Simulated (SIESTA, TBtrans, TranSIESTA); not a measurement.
# Transport through 1 layer of Ag in Nb(110), on the host's in-plane sites, first of a series, part 2 of 2

Aim: the trend of the conductance over a series that starts from 1 layer of Ag in Nb(110), on the host's in-plane sites. The current runs along the third cell vector; the first and last atoms are layers of the leads.

SIESTA 5.4.2, TranSIESTA 5.4.2 and TBtrans 5.4.2; PBE, numerical atomic orbitals (DZP), PseudoDojo norm-conserving files converted to PSML; Green functions with half-infinite leads (the session's first sound run).

So far, transmission at the Fermi level: step 4 (transmission at zero bias, 14 atoms, case layers 1) 0.568; step 6 (2 layers of Ag in Nb(110), on the host's in-plane sites, case …) 0.548; step 8 (16 atoms, case layers 3) 0.457.

## 10. T(E) at 0 V, 16 atoms, case layers 4

This step: PBE, numerical atomic orbitals (DZP), PseudoDojo norm-conserving files converted to PSML; open system by non-equilibrium Green functions (TBtrans 5.4.2).

TBT.fdf reads:

```
TS.Voltage 0 eV
%block TBT.k
  16 0 0 0.0
  0 18 0 0.0
  0 0 1 0.0
%endblock TBT.k
%block TBT.Contour.line
  from -1.02 eV to 1.02 eV
  delta 0.04 eV
  method mid-rule
%endblock TBT.Contour.line
TBT.T.Bulk true
TBT.DOS.Gf true
TBT.T.Eig 0
TBT.Elecs.Eta 0.0001 eV
%include DEV.fdf
```

Run with:

```
> OMP_NUM_THREADS=1 mpirun -n 8 tbtrans TBT.fdf > s3.tbt0.out
```

It took 60 s on 8 MPI ranks of Arm Neoverse V2, shared host; peak memory 0.37 GiB.

One spin. Transmission against energy, zero at the Fermi level:

```
energy (eV)  transmission
     -1.000         0.294
     -0.960         0.303
     -0.920         0.291
     -0.880         0.273
     -0.800         0.249
     -0.720         0.220
     -0.640         0.225
     -0.600         0.226
     -0.520         0.235
     -0.440         0.270
     -0.360         0.313
     -0.320         0.352
     -0.240         0.392
     -0.160         0.413
     -0.120         0.422
     -0.080         0.422
     -0.040         0.415
      0.000         0.407
      0.040         0.410
      0.120         0.398
      0.160         0.384
      0.240         0.374
      0.320         0.357
      0.360         0.337
      0.440         0.321
      0.520         0.302
      0.600         0.286
      0.640         0.275
      0.680         0.293
      0.720         0.282
      0.800         0.257
      0.880         0.242
      0.920         0.232
      1.000         0.222
```

The conductance is 0.411 G0, 28 % under that of the case layers 1. Per area that is a resistance of 0.00245 Ω µm², or 1.92 fΩ m² once the contact resistance of the lead's 1.896 channels (thermal mean) is taken off.

## 11. Self-consistent junction, 0 V, 18 atoms, case layers 5

This step: PBE, numerical atomic orbitals (DZP), PseudoDojo norm-conserving files converted to PSML; open system by non-equilibrium Green functions (TranSIESTA 5.4.2).

System of this step: 5 layers of Ag in Nb(110), on the host's in-plane sites. The cell holds 18 atoms: 13 Nb and 5 Ag. Cell: a = 3.320 Å, b = 2.875 Å, c = 41.982 Å, α = 90.0°, β = 90.0°, γ = 54.7°. Regions: left electrode layer, 4 atoms (4 Nb); scattering region, 10 atoms (5 Nb and 5 Ag); right electrode layer, 4 atoms (4 Nb). The structure's axis is c.

Changed here: layers 5.

DEV.fdf reads:

```
SystemLabel DEV
NumberOfAtoms 18
NumberOfSpecies 2
%block ChemicalSpeciesLabel
  1 41 Nb
  2 47 Ag
%endblock ChemicalSpeciesLabel
LatticeConstant 1.0 Ang
%block LatticeVectors
  3.320000 0.000000 0.000000
  1.660000 2.347595 0.000000
  0.000000 0.000000 41.981593
%endblock LatticeVectors
AtomicCoordinatesFormat Ang
%block AtomicCoordinatesAndAtomicSpecies
  0.000000 0.000000 1.173797 1
  1.660000 0.000000 3.521392 1
  0.000000 0.000000 5.868986 1
  1.660000 0.000000 8.216581 1
  0.000000 0.000000 10.564175 1
  1.660000 0.000000 12.911770 1
  0.000000 0.000000 15.231853 2
  1.660000 0.000000 17.524426 2
  0.000000 0.000000 19.816999 2
  1.660000 0.000000 22.109572 2
  0.000000 0.000000 24.402145 2
  1.660000 0.000000 26.722228 1
  0.000000 0.000000 29.069823 1
  1.660000 0.000000 31.417417 1
  0.000000 0.000000 33.765012 1
  1.660000 0.000000 36.112606 1
  0.000000 0.000000 38.460201 1
  1.660000 0.000000 40.807795 1
%endblock AtomicCoordinatesAndAtomicSpecies
XC.Functional GGA
XC.Authors PBE
PAO.BasisSize DZP
PAO.EnergyShift 0.01 Ry
PAO.SplitNorm 0.15
Mesh.Cutoff 300 Ry
ElectronicTemperature 300 K
Spin non-polarized
MaxSCFIterations 200
SCF.MustConverge true
SCF.DM.Tolerance 0.002
SCF.H.Tolerance 0.03 eV
TS.SCF.DM.Tolerance 0.0001
TS.SCF.H.Tolerance 2.205e-04 Ry
SCF.Mixer.Method Pulay
SCF.Mixer.Weight 0.05
SCF.Mixer.History 10
WriteMullikenPop 1
%block kgrid.MonkhorstPack
  8 0 0 0.0
  0 10 0 0.0
  0 0 2 0.0
%endblock kgrid.MonkhorstPack
%block TS.Elecs
  Left
  Right
%endblock TS.Elecs
%block TS.Elec.Left
  HS ELEC.TSHS
  DM-init bulk
  chemical-potential Left
  semi-inf-direction -A3
  electrode-position 1
  bulk true
  Eta 0.0001 eV
  Out-of-core true
  tbt.Out-of-core false
%endblock TS.Elec.Left
%block TS.Elec.Right
  HS ELEC.TSHS
  DM-init bulk
  chemical-potential Right
  semi-inf-direction +A3
  electrode-position end -1
  bulk true
  Eta 0.0001 eV
  Out-of-core true
  tbt.Out-of-core false
%endblock TS.Elec.Right
%block TS.ChemPots
  Left
  Right
%endblock TS.ChemPots
%block TS.ChemPot.Left
  mu V/2
  contour.eq
    begin
      C-Left
      T-Left
    end
%endblock TS.ChemPot.Left
%block TS.Contour.C-Left
  part circle
  from -110.0 eV + V/2 to -10 kT + V/2
  points 40
  method g-legendre
%endblock TS.Contour.C-Left
%block TS.Contour.T-Left
  part tail
  from prev to inf
  points 10
  method g-fermi
%endblock TS.Contour.T-Left
%block TS.ChemPot.Right
  mu -V/2
  contour.eq
    begin
      C-Right
      T-Right
    end
%endblock TS.ChemPot.Right
%block TS.Contour.C-Right
  part circle
  from -110.0 eV - V/2 to -10 kT - V/2
  points 40
  method g-legendre
%endblock TS.Contour.C-Right
%block TS.Contour.T-Right
  part tail
  from prev to inf
  points 10
  method g-fermi
%endblock TS.Contour.T-Right
TS.Elecs.Neglect.Principal true
TS.Contours.Eq.Pole 2.5 eV
%block TS.Contours.nEq
  neq
%endblock TS.Contours.nEq
%block TS.Contour.nEq.neq
  part line
  from -|V|/2 - 5 kT to |V|/2 + 5 kT
  delta 0.02 eV
  method mid-rule
%endblock TS.Contour.nEq.neq
Diag.ParallelOverK true
SaveElectrostaticPotential true
DM.UseSaveDM true
SolutionMethod transiesta
TS.Voltage 0 eV
TS.SCF.dQ.Converge false
TS.Contours.nEq.Eta 0.005 eV
```

Run with:

```
> OMP_NUM_THREADS=1 mpirun -n 8 siesta DEV.fdf > s4.scf0.out
```

It took 5.8 min on 8 MPI ranks; peak memory 1.9 GiB.

The open region is not held to a fixed charge; it ends 5.0e-4 electron under neutrality, which is small.

## 12. T(E) at 0 V, 18 atoms, case layers 5

This step: PBE, numerical atomic orbitals (DZP), PseudoDojo norm-conserving files converted to PSML; open system by non-equilibrium Green functions (TBtrans 5.4.2).

TBT.fdf is that of step 10.

Run with:

```
> OMP_NUM_THREADS=1 mpirun -n 8 tbtrans TBT.fdf > s4.tbt0.out
```

Run time: 61 s. Hardware: 8 MPI ranks; peak memory 0.38 GiB.

One spin. Table of transmission by energy, zero at the Fermi level:

| energy (eV) | transmission |
| --- | --- |
| -1.000 | 0.195 |
| -0.920 | 0.209 |
| -0.880 | 0.219 |
| -0.800 | 0.207 |
| -0.720 | 0.185 |
| -0.600 | 0.244 |
| -0.520 | 0.261 |
| -0.440 | 0.298 |
| -0.320 | 0.366 |
| -0.240 | 0.399 |
| -0.160 | 0.419 |
| -0.080 | 0.430 |
| -0.040 | 0.419 |
| 0.000 | 0.414 |
| 0.040 | 0.413 |
| 0.160 | 0.396 |
| 0.240 | 0.375 |
| 0.320 | 0.376 |
| 0.440 | 0.361 |
| 0.520 | 0.337 |
| 0.600 | 0.286 |
| 0.720 | 0.246 |
| 0.800 | 0.243 |
| 0.920 | 0.226 |
| 1.000 | 0.227 |

The conductance is 0.416 G0, 27 % under that of the case layers 1. Per area that is a resistance of 0.00242 Ω µm², or 1.89 fΩ m² once the contact resistance of the lead's 1.896 channels (thermal mean) is taken off.

## 13. The junction at zero bias, 18 atoms, case layers 6

This step: PBE, numerical atomic orbitals (DZP), PseudoDojo norm-conserving files converted to PSML; open system by non-equilibrium Green functions (TranSIESTA 5.4.2).

System of this step: 6 layers of Ag in Nb(110), on the host's in-plane sites. The cell holds 18 atoms: 12 Nb and 6 Ag. Cell: a = 3.320 Å, b = 2.875 Å, c = 41.927 Å, α = 90.0°, β = 90.0°, γ = 54.7°. Regions: left electrode layer, 4 atoms (4 Nb); scattering region, 10 atoms (4 Nb and 6 Ag); right electrode layer, 4 atoms (4 Nb). The structure's axis is c.

Changed here: layers 6.

DEV.fdf, as its differences from that of step 11:

```diff
@@ -11,3 +11,3 @@
   1.660000 2.347595 0.000000
-  0.000000 0.000000 41.981593
+  0.000000 0.000000 41.926571
 %endblock LatticeVectors
@@ -26,9 +26,9 @@
   0.000000 0.000000 24.402145 2
-  1.660000 0.000000 26.722228 1
-  0.000000 0.000000 29.069823 1
-  1.660000 0.000000 31.417417 1
-  0.000000 0.000000 33.765012 1
-  1.660000 0.000000 36.112606 1
-  0.000000 0.000000 38.460201 1
-  1.660000 0.000000 40.807795 1
+  1.660000 0.000000 26.694717 2
+  0.000000 0.000000 29.014801 1
+  1.660000 0.000000 31.362395 1
+  0.000000 0.000000 33.709990 1
+  1.660000 0.000000 36.057584 1
+  0.000000 0.000000 38.405179 1
+  1.660000 0.000000 40.752774 1
 %endblock AtomicCoordinatesAndAtomicSpecies
```

Run with:

```
> OMP_NUM_THREADS=1 mpirun -n 8 siesta DEV.fdf > s5.scf0.out
```

The job ended after 4.7 min (8 MPI ranks; peak memory 1.9 GiB).

The open region is not held to a fixed charge; it ends 2.6e-5 electron over neutrality, which is small.

## 14. T(E) at 0 V, 18 atoms, case layers 6

This step: PBE, numerical atomic orbitals (DZP), PseudoDojo norm-conserving files converted to PSML; open system by non-equilibrium Green functions (TBtrans 5.4.2).

TBT.fdf is that of step 12.

Run with:

```
> OMP_NUM_THREADS=1 mpirun -n 8 tbtrans TBT.fdf > s5.tbt0.out
```

Wall time 61 s (8 MPI ranks); peak memory 0.38 GiB.

One spin. Table of transmission by energy, zero at the Fermi level:

| energy (eV) | transmission |
| --- | --- |
| -1.000 | 0.227 |
| -0.960 | 0.240 |
| -0.920 | 0.223 |
| -0.880 | 0.206 |
| -0.800 | 0.193 |
| -0.720 | 0.191 |
| -0.640 | 0.210 |
| -0.600 | 0.217 |
| -0.520 | 0.236 |
| -0.440 | 0.256 |
| -0.360 | 0.305 |
| -0.320 | 0.342 |
| -0.240 | 0.407 |
| -0.200 | 0.449 |
| -0.160 | 0.448 |
| -0.120 | 0.444 |
| -0.040 | 0.427 |
| 0.000 | 0.410 |
| 0.040 | 0.400 |
| 0.120 | 0.393 |
| 0.160 | 0.364 |
| 0.240 | 0.359 |
| 0.320 | 0.357 |
| 0.360 | 0.346 |
| 0.440 | 0.322 |
| 0.520 | 0.297 |
| 0.600 | 0.264 |
| 0.640 | 0.267 |
| 0.720 | 0.249 |
| 0.800 | 0.221 |
| 0.880 | 0.215 |
| 0.920 | 0.222 |
| 1.000 | 0.219 |

The conductance is 0.413 G0, 27 % under that of the case layers 1. Per area that is a resistance of 0.00243 Ω µm², or 1.90 fΩ m² once the contact resistance of the lead's 1.896 channels (thermal mean) is taken off.

## 15. The series together

The runs compared:

```
    case  conductance (G₀)
layers 1            0.5685
layers 2            0.5488
layers 3            0.4555
layers 4            0.4107
layers 5            0.4156
layers 6            0.4132
```

The runs together. The transmission by energy, zero at the Fermi level:

```csv
energy (eV),layers 1,layers 2,layers 3,layers 4,layers 5,layers 6
-1.000,0.426,0.248,0.223,0.294,0.195,0.227
-0.920,0.421,0.258,0.215,0.291,0.209,0.223
-0.800,0.367,0.261,0.193,0.249,0.207,0.193
-0.680,0.378,0.278,0.184,0.228,0.220,0.203
-0.600,0.382,0.296,0.200,0.226,0.244,0.217
-0.520,0.394,0.348,0.194,0.235,0.261,0.236
-0.400,0.452,0.426,0.270,0.287,0.296,0.271
-0.280,0.564,0.565,0.396,0.369,0.393,0.386
-0.240,0.592,0.607,0.401,0.392,0.399,0.407
-0.200,0.581,0.631,0.421,0.403,0.414,0.449
-0.120,0.587,0.615,0.465,0.422,0.422,0.444
0.000,0.568,0.548,0.457,0.407,0.414,0.410
0.120,0.535,0.480,0.439,0.398,0.405,0.393
0.200,0.504,0.452,0.408,0.376,0.383,0.353
0.280,0.483,0.423,0.381,0.374,0.375,0.351
0.400,0.440,0.378,0.340,0.333,0.360,0.334
0.520,0.390,0.341,0.312,0.302,0.337,0.297
0.600,0.382,0.311,0.287,0.286,0.286,0.264
0.680,0.372,0.283,0.265,0.293,0.257,0.258
0.800,0.360,0.270,0.238,0.257,0.243,0.221
0.920,0.362,0.266,0.239,0.232,0.226,0.222
1.000,0.354,0.259,0.235,0.222,0.227,0.219
```

## 16. Trend over the series

This step: conductance over a series of junctions (SIESTA post-processed).

The members are gathered to read the trend.

The conductance by layers:

```csv
layers,"conductance (G0 = 2e²/h, a cell)"
1.00,0.568
2.00,0.549
3.00,0.455
4.00,0.411
5.00,0.416
6.00,0.413
```

## 17. What came out

```
conductance, layers 1 : 0.568 G₀
conductance, layers 6 : 0.413 G₀
```

What this shows: The conductance goes from 0.568 to 0.413 G0 as the number of layers goes from 1 to 6, not monotonically: its largest value, 0.568 G0, lies at 1 and its least, 0.411 G0, at 4. In the case layers 1 the junction passes 30 % of what the lead's channels allow. The geometry stands as built, unrelaxed; at zero bias the first case bears forces up to 0.75 eV/Å on atoms away from the electrode layers. The transverse mesh and the energy step were not refined, so the conductance is not shown to be converged. TranSIESTA warns that the electrodes have fewer than the 20 k-points along the current that it recommends. The film keeps the host's in-plane lattice and layer stacking, a strained phase that need not be stable. bcc stacking is not the stable structure of Ag, so the film is a hypothetical or metastable phase. Of the session's 22 records, 8 are not shown: repeated electrode runs and relaxations, cycles of the same form as earlier ones, some side tests of settings, or summaries that rest on unsound runs.

[Logs are printed without paths, hosts, clocks, repeated set-up lines and the standing remarks that a program may print on its own settings, such as how far it seeks lower states.]

[Hosts, paths, dates, database ids (printed as entryN), source tags and the programs' standing remarks are cut or masked in the printed files.]
